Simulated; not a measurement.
**H-GeGe-H chair monolayer in a perpendicular field**

Wanted: the out-of-plane response of the H-GeGe-H chair monolayer. A positive field points along +c.

Program: an electronic-structure code. Level of theory: plane-wave DFT, PBE-D3(BJ), built-in PAW (set soft_1); PAW set soft_1. Results are calculated unless marked as measured.

## (1) Starting point

The cell holds 4 atoms: 2 H and 2 Ge. Cell: a = 3.960 Å, b = 3.960 Å, c = 38.620 Å, α = 90.0°, β = 90.0°, γ = 120.0°. Vacuum lies along c.

## (2) Relaxing the slab

The starting cell is a guess, so the in-plane lattice and the atoms are relaxed first, with the slab cut off from its images along the normal.

The input, input.yaml:

```yaml
crystal:
  lattice:
    - [3.96, 0.0, 0.0]
    - [-1.98, 3.429460599, 0.0]
    - [0.0, 0.0, 38.6199999984]
  atoms:
    - { symbol: H, position: [0.6666666667, 0.3333333333, 0.4505437597] }
    - { symbol: Ge, position: [0.6666666667, 0.3333333333, 0.4896426722] }
    - { symbol: Ge, position: [0.3333333333, 0.6666666667, 0.5103573278] }
    - { symbol: H, position: [0.3333333333, 0.6666666667, 0.5494562403] }
  periodic: [true, true, false]
kpoints:
  mp_grid: { grid: [12, 12, 1] }
hamiltonian:
  xc: pbe
  dispersion: d3bj
  pseudopotentials: { kind: paw, paw: { folder: soft_1 } }
scf:
  occupations: { method: fermi_dirac, width: 0.05 }
  convergence: { dr2_threshold: 1.0e-09 }
relax:
  f_tol: 0.004
  max_steps: 90
  cell: {}
output:
  write_potential: true
  write_density: true
  volumetric_format: npy
```

The run is started by

```console
$ dft run input.yaml --threads 2 --pin off --max-ram 3072MiB --backend cpu --events-out ev --progress --plain --runs-dir out
```

Planned after this: atoms held, field 0; atoms held, field 0.1 V/Å; atoms held, field -0.1 V/Å; response, atoms held. Settings of the main run: cutoff 420 eV, 12×12×1 k-mesh, smearing width 0.02585 eV, 1 layers, stack H-GeGe-H chair monolayer, PAW set soft 1.

**Question.** What will these runs give for the gap without field; and equivalent conductor thickness, atoms held?

The induced dipole equals that of a perfect conductor 3.82 Å thick, while the outer atoms lie 3.84 Å apart; an out-of-plane ε follows only once a thickness t is chosen, by 1 − 1/ε = 3.82 Å / t. The gap stays within 0.01 eV of 1.11 eV over the fields run, up to 0.1 V/Å in size. Semilocal functionals give gaps that are too small, and excitons are not included.

* gap without field: 1.11 eV
* ionisation energy, upper face: 4.89 eV
* electron affinity, upper face: 3.78 eV
* equivalent conductor thickness, atoms held: 3.82 Å

Spin-orbit coupling is left out.

Wall times in the study that this comes from, which may hold more runs than are used here (PBE-D3(BJ), GeH, 4 atoms, k-mesh 12×12×1, cutoff 420 eV), all on 2 threads of Arm Neoverse N1, shared host:

| run | runs | wall time |
| --- | --- | --- |
| cell relaxation | 1 | 81 s |
| SCF, bands and DOS | 1 | 22 s |
| SCF and bands | 2 | 22 s each |

[Logs are printed without paths, hosts, clocks, repeated set-up lines and the standing remarks that a program may print on its own settings, such as how far it seeks lower states.]

[Hosts, paths, dates, database ids (printed as entryN), source tags and the programs' standing remarks are cut or masked in the printed files.]

[Maps of the electrostatic potential energy from the program leave out the sawtooth potential of an applied field or a dipole correction, so their vacuum need not be flat; planar profiles and work functions include it.]
